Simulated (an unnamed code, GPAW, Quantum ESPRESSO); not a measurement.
# Zr3Ti5H8 (Ti on 62 % of the Zr sites, one arrangement): spectral function in the small cell's zone, part 2 of 3

Wanted: the spectral function A(k,E) of Zr3Ti5H8 (Ti on 62 % of the Zr sites, one arrangement) along the parent's path.

unnamed code, Quantum ESPRESSO 7.5 and GPAW 26.7.0; DFT, PBEsol, plane-wave PAW, default files, scalar-relativistic (the session's first sound run).

So far: Set-up; Relaxing the atoms; Unfolding onto the small cell.

The structure was built from a prototype and need not be the compound's stable phase.

### Step 3. Unfolding onto the small cell (continued)

ELF in the ac plane of the conventional cell at fractional y = 0.000, with atoms of Ti and Zr and H within 0.2 Å of it. It is the smooth field of the valence electrons, not physical close to the nuclei.

Ten even steps from '_' (0.12) to '@' (0.99), each cell a mean:
```
--==..++@@@@##::..--==--__::++::--==..==%%@@**::..--++==__::++::
==..==@@@@@@**::..::--..__::==++==..==@@@@@@++::..::--..__::==++
..::##@@@@##==::------..____..::__::##@@@@##==::::--::..____..::
__::++**++----======--::::::::....--####**==----==----::::::::..
__......__..--====----++##%%**::__..::::..::--==------**%%%%**..
--====..__::==--::::==%%@@@@**....::..____::----::::++@@@@@@==..
####**--__::--::..::**@@@@##::::++++==____::--....::##@@@@++..++
--++**::..----..__::**%%##::::==..====__::==::..__::**%%++..++**
..**==..==**==..__::==++::..++..__==..::**##--..__::====..--##::
**++..**@@%%==....::--::__::++====::::##@@%%==....::--....++##++
==..++@@@@%%==..::----..__..--==::..##@@@@##--..::----....==****
__--%%@@@@**--::--==--..____..____==@@@@%%++::--====--____..::::
..--++**++------==------====--....--++++==----======::::::::::__
__....__..::------::==##@@@@**..__..____..::--==----==**%%%%==..
----::____::--::..--##@@@@%%--..----::____::--::::--##@@@@%%--..
======____----::..==%%@@@@==..++======____----::..==%%@@@@==..==
__==--__==##**::..==##%%==__==::__==--__--**++::..==%%%%++__==::
```
Columns run along a (11.2 Å), rows up along c (6.1 Å), edges of the conventional cell, whose origin can differ from the input's. Atoms in or near the plane, at fractional coordinates: Ti at (0.50, 0.00), Ti at (0.00, 0.00), Ti at (0.50, 0.50), Zr at (0.00, 0.50), H at (0.38, 0.13), H at (0.87, 0.11), H at (0.39, 0.64), H at (0.88, 0.65), H at (0.61, 0.36), H at (0.12, 0.35), H at (0.62, 0.87), H at (0.13, 0.89).

Electrostatic potential energy in the ac plane of the conventional cell at fractional y = 0.000, with atoms of Ti and Zr and H within 0.2 Å of it. With pseudopotentials it is smooth inside the atoms' cores, unlike the true potential.

Ten even steps from '0' (-40 eV) to '9' (16 eV), each cell a mean:
```
23685689999985222368779999998522
46850599999985334685169999998533
78855899999986567883489999998656
88888999999988889987899999998888
87788999999987898888999999997688
54578999999724886567999999961587
00268999998526753347999999843773
00168999888888522247999988888730
00488998899986322258999889998500
03776789999985222577589999997300
47831799999985445871289999997412
88735999999987778864799999998767
88889999999988899888999999998888
87789999999857888778999999987888
44479999998416874447999999842787
22479999998458632237999999724863
22489999999887322248999999878732
```
Columns run along a (11.2 Å; values clipped at the 3rd and 97th percentile), rows up along c (6.1 Å), edges of the conventional cell, whose origin can differ from the input's. Atoms in or near the plane, at fractional coordinates: Ti at (0.50, 0.00), Ti at (0.00, 0.00), Ti at (0.50, 0.50), Zr at (0.00, 0.50), H at (0.38, 0.13), H at (0.87, 0.11), H at (0.39, 0.64), H at (0.88, 0.65), H at (0.61, 0.36), H at (0.12, 0.35), H at (0.62, 0.87), H at (0.13, 0.89).

The spectra weight each projected shell by its atomic cross section (Dirac–Hartree–Slater) and angular factor, for linear light with the analyser at 10° from the polarisation. Broadening, on top of any smearing of the DOS itself: a Gaussian of 0.15 eV and a Lorentzian of 0.1 eV plus 0.05 times the binding energy (full widths), Fermi edge at 300 K. Curves are cut 10 eV under the photon energy, above any shell that the free atom's threshold puts out of reach, or at the lower edge of the window: 11.2 eV at 21.2 eV, 28.9 eV at 60 eV, 28.9 eV at 100 eV, 28.9 eV at 1486.7 eV and 28.9 eV at 9251.7 eV. A star in tables and legends marks shells that hold the states left over by the projection (1.6 % of the filled ones), a stand-in for orbitals that the files don't project on. Dipole terms alone, which is rough above 3 keV; no background, satellites or final-state effects.

Share of each shell in the spectrum's area (%), by photon energy:

| shell | 21.2 eV | 60 eV | 100 eV | 1486.7 eV | 9251.7 eV |
| --- | --- | --- | --- | --- | --- |
| Ti 4s | 0.5 | 1.0 | 1.5 | 1.9 | 3.7 |
| Ti 3d | 25.0 | 70.8 | 87.2 | 1.9 | 0.1 |
| Zr 5s | 0.1 | 0.4 | 0.6 | 1.1 | 3.8 |
| Zr 4p | 0.0 | 17.1 | 6.3 | 84.9 | 90.7 |
| Zr 4d | 46.4 | 5.2 | 0.9 | 9.9 | 1.5 |
| H 1s | 27.8 | 5.5 | 3.4 | 0.1 | 0.0 |

States with weight above 0.08 nearest the zero at Γ of the zone, within the window kept, -8.9 to 2.4 eV (levels that the program groups as degenerate share a row):

```csv
E (eV),"weight, total"
-2.76,0.23
-2.71,0.50
-2.47,0.67
0.02,0.93
0.49,0.23
0.49,0.27
0.57,0.71
0.64,0.68
0.94,0.08
1.70,0.86
```

States with weight above 0.08 nearest the zero at X of the zone, within the window kept, -8.9 to 2.4 eV (levels that the program groups as degenerate share a row):

```
E (eV)  weight, total
 -0.64           0.92
 -0.48           0.94
 -0.37           0.18
 -0.18           0.81
  1.21           0.27
  1.21           0.25
  1.50           0.90
  1.53           0.62
  1.60           0.10
  1.81           0.68
```

States with weight above 0.08 nearest the zero at M of the zone, within the window kept, -8.9 to 2.4 eV (levels that the program groups as degenerate share a row):

| E (eV) | weight, total |
| --- | --- |
| -6.06 | 0.82 |
| -4.63 | 0.37 |
| -4.39 | 0.09 |
| -3.77 | 0.53 |
| -2.95 | 0.38 |
| -2.76 | 0.48 |
| -2.71 | 0.11 |
| -2.64 | 0.96 |
| -1.59 | 0.94 |
| 0.23 | 0.08 |

States with weight above 0.08 nearest the zero at Z of the zone, within the window kept, -8.9 to 2.4 eV (levels that the program groups as degenerate share a row):

```
E (eV)  weight, total
 -1.50           0.95
 -1.38           0.94
  0.03           0.90
  0.06           0.94
  1.21           0.65
  1.27           0.62
  1.36           0.13
  1.52           0.21
  1.53           0.16
  1.71           0.73
```

The largest force component on a free atom is 0.008 eV/Å, so the atoms are at rest for these settings too. At the Fermi level the DOS is 8.95 states/eV a cell, and on the broadened curves Ti 3d holds 64 % of the total there.

### Step 4. The same cell in Quantum ESPRESSO

This step: DFT, PBEsol, plane waves, ultrasoft GBRV pseudopotentials, scalar-relativistic (Quantum ESPRESSO 7.5).

The main run's cell is run in Quantum ESPRESSO, with other potentials, to see which digits hang on the program.

scf.in reads:

```
&control
  calculation = 'scf'
  prefix = 'pes'
  outdir = './tmp'
  pseudo_dir = './pp'
  tprnfor = .true.
  tstress = .true.
/
&system
  ibrav = 0
  nat = 16
  ntyp = 3
  ecutwfc = 40.0
  ecutrho = 200.0
  occupations = 'smearing'
  nbnd = 70
  smearing = 'fd'
  degauss = 0.00367
/
&electrons
  conv_thr = 9.6e-08
  mixing_beta = 0.5
  electron_maxstep = 120
/
ATOMIC_SPECIES
Ti 47.8670 ti_pbesol_v1.4.uspp.F.UPF
Zr 91.2240 zr_pbesol_v1.uspp.F.UPF
H 1.0080 h_pbesol_v1.4.uspp.F.UPF
CELL_PARAMETERS angstrom
 6.116459842 0.000000000 0.000000000
 0.000000000 6.116459842 0.000000000
 -3.058229921 -3.058229921 4.710587800
ATOMIC_POSITIONS crystal
Ti 0.500000000 0.250000000 0.500000000
Ti 0.500000000 0.750000000 0.500000000
Ti 0.000000000 0.250000000 0.500000000
Zr 0.000000000 0.750000000 0.500000000
Ti 0.000000000 0.250000000 0.000000000
Ti 0.000000000 0.750000000 0.000000000
Zr 0.500000000 0.250000000 0.000000000
Zr 0.500000000 0.750000000 0.000000000
H 0.125069439 0.125143075 0.250286150
H 0.133171750 0.619601502 0.239203004
H 0.637121674 0.137167926 0.274335853
H 0.616685379 0.631426208 0.262852416
H 0.362878326 0.362832074 0.725664147
H 0.383314621 0.868573792 0.737147584
H 0.874930561 0.374856925 0.749713850
H 0.866828250 0.880398498 0.760796996
K_POINTS automatic
6 6 6 0 0 0
```

Started as:

```bash
> OMP_NUM_THREADS=1 mpirun -n 4 pw.x -nk 4 -in scf.in > scf.out
```

This step gave:

```yaml
free_energy: -12283.1550 eV
fermi_energy: 12.41 eV
pressure: -1.482 GPa
```

The run ends at a pressure of -1.48 GPa, with forces up to 0.014 eV/Å.

### Step 5. Projected DOS and spectra

projwfc.x splits the states by atom and shell, which the spectra need, since each shell has its own cross section.

projwfc.in reads:

```
&projwfc
  prefix = 'pes'
  outdir = './tmp'
  filpdos = 'pes'
  ngauss = 0
  degauss = 0.00735
  DeltaE = 0.05
  Emin = -17.59
  Emax = 24.41
/
```

Started as:

```bash
> OMP_NUM_THREADS=1 mpirun -n 4 projwfc.x -in projwfc.in > projwfc.out
```

Numbers from this step:

| Quantity | Value |
| --- | --- |
| share of occupied states in no projected shell | 0.0118 of the occupied states in the window |
| DOS at the Fermi level | 8.952 states/eV/cell |

### Step 6. Quantum ESPRESSO: bands

The bands are solved at chosen points on the fixed potential, and their plane-wave coefficients give each state's weight in the small cell's zone.

bands.in, as its differences from scf.in of step 4:

```diff
@@ -1,3 +1,3 @@
 &control
-  calculation = 'scf'
+  calculation = 'bands'
   prefix = 'pes'
@@ -5,4 +5,3 @@
   pseudo_dir = './pp'
-  tprnfor = .true.
-  tstress = .true.
+  verbosity = 'high'
 /
@@ -23,2 +22,3 @@
   electron_maxstep = 120
+  diago_full_acc = .true.
 /
@@ -49,3 +49,12 @@
 H 0.866828250 0.880398498 0.760796996
-K_POINTS automatic
-6 6 6 0 0 0
+K_POINTS crystal
+42
+ 0.00000000 0.00000000 0.00000000 1
+ 0.00000000 0.12500000 -0.06250000 1
+ 0.00000000 0.25000000 -0.12500000 1
+ 0.00000000 0.37500000 -0.18750000 1
+ 0.00000000 0.50000000 -0.25000000 1
+ 0.00000000 -0.37500000 -0.31250000 1
+ ! [... 34 more points ...]
+ -0.25000000 0.00000000 -0.37500000 1
+ -0.12500000 0.00000000 -0.43750000 1
```

Started as:

```bash
> OMP_NUM_THREADS=1 mpirun -n 4 pw.x -nk 4 -in bands.in > bands.out
```

A(k,E), total over k along the path and E. Zero: Fermi level.

Ten even steps from '0' (0.01 eV⁻¹) to '9' (3.66 eV⁻¹), each cell a mean:
```
555333347999512455533335643420
247522465313645421355541101121
321599842001264333267520000357
223322111000367323843455444411
886410021000013886321126877300
433444420000003344367788893245
000168720000021000211242115144
000121264101430000234410002820
002310114333564000454430002465
135334344314314514300013122013
651000001574000364000001310000
200000000010000010000000000000
330000000020000231000000110000
013000000111001202000001122000
000222100211012000000002111322
000100123001220000100020000133
000011133323400000100110000012
000002410010120000001200000210
000031000000020000066210002100
000200000000002000011133331000
002000000000001100100000000000
131000000000000212100000000000
```
Columns: k along the path (Å⁻¹) from 0 to 6.23 (not evenly spaced); rows upwards: E (eV) from -8.7 to 2.79.

Peaks of A(k,E) at the labelled points: for each region the eleven nearest the zero at most, each over 6 % of that point's highest, and the highest may be left out; weight and spread sum the levels within three half widths or 0.3 eV, so near peaks share levels. Peaks of the spectral function, the first 40 of 56 rows:

```
point  weight on  E (eV)  A (1/eV)  weight near the peak  rms spread of levels (eV)
    Γ      total   -3.58     3.165                 0.973                      0.022
    Γ      total   -2.94     2.384                 1.288                      0.113
    Γ      total   -2.72     2.813                 1.966                      0.193
    Γ      total   -2.48     2.566                 1.397                      0.131
    Γ      total    0.02     3.361                 1.008                      0.033
    Γ      total    0.58     5.057                 1.941                      0.059
    Γ      total     1.7     3.037                 0.911                          0
    Γ      total    2.46     3.124                 1.484                      0.089
    X      total   -6.62     3.109                 0.973                      0.003
    X      total   -5.88      1.38                 0.406                          0
    X      total   -4.96     1.925                 0.597                      0.003
    X      total    -2.1      3.17                 0.999                      0.019
    X      total   -0.62     4.201                 2.064                      0.091
    X      total    -0.5     4.467                 2.101                        0.1
    X      total   -0.18     3.383                 1.043                      0.072
    X      total    1.22     2.219                 1.467                      0.134
    X      total    1.52     5.571                 2.414                      0.137
    X      total     1.8      2.98                 1.431                      0.136
    X      total     2.6     2.927                 0.918                      0.033
    M      total    -7.6     0.506                 0.154                          0
    M      total   -6.06     2.673                 0.833                          0
    M      total   -4.64     1.267                  0.46                      0.096
    M      total   -3.78     1.787                 0.542                      0.023
    M      total   -2.66     4.327                 2.012                       0.12
    M      total    -1.6      3.12                 0.967                          0
    M      total    2.66     4.601                 2.682                      0.148
    M      total    2.86     4.457                  2.89                      0.159
    Z      total      -7     4.962                 1.939                       0.05
    Z      total   -1.48     4.558                  1.94                      0.062
    Z      total   -0.62     0.468                 0.091                      0.099
    Z      total    0.04     6.068                  1.94                      0.024
    Z      total    1.24     4.384                 1.695                      0.104
    Z      total    1.72     3.402                 1.234                      0.091
    Z      total     2.1     3.438                 1.168                      0.118
    Z      total     2.4     1.424                 1.587                      0.223
    Z      total    2.62      1.57                 0.637                      0.106
    R      total   -6.06     0.412                  0.12                          0
    R      total   -4.62     0.936                 0.596                      0.116
    R      total    -4.4     1.343                 0.596                      0.116
    R      total   -3.78     1.326                 0.399                      0.015
```

Levels are drawn here with a half width of 0.1 eV, so heights of A(k,E) don't compare between steps with other widths.

[end of part 2 of 3]

[Logs are printed without paths, hosts, clocks, repeated set-up lines and the standing remarks that a program may print on its own settings, such as how far it seeks lower states.]

[Hosts, paths, dates, database ids (printed as entryN), source tags and the programs' standing remarks are cut or masked in the printed files.]

[Maps of the electrostatic potential energy from the unnamed code leave out the sawtooth potential of an applied field or a dipole correction, so their vacuum need not be flat; work functions include it.]
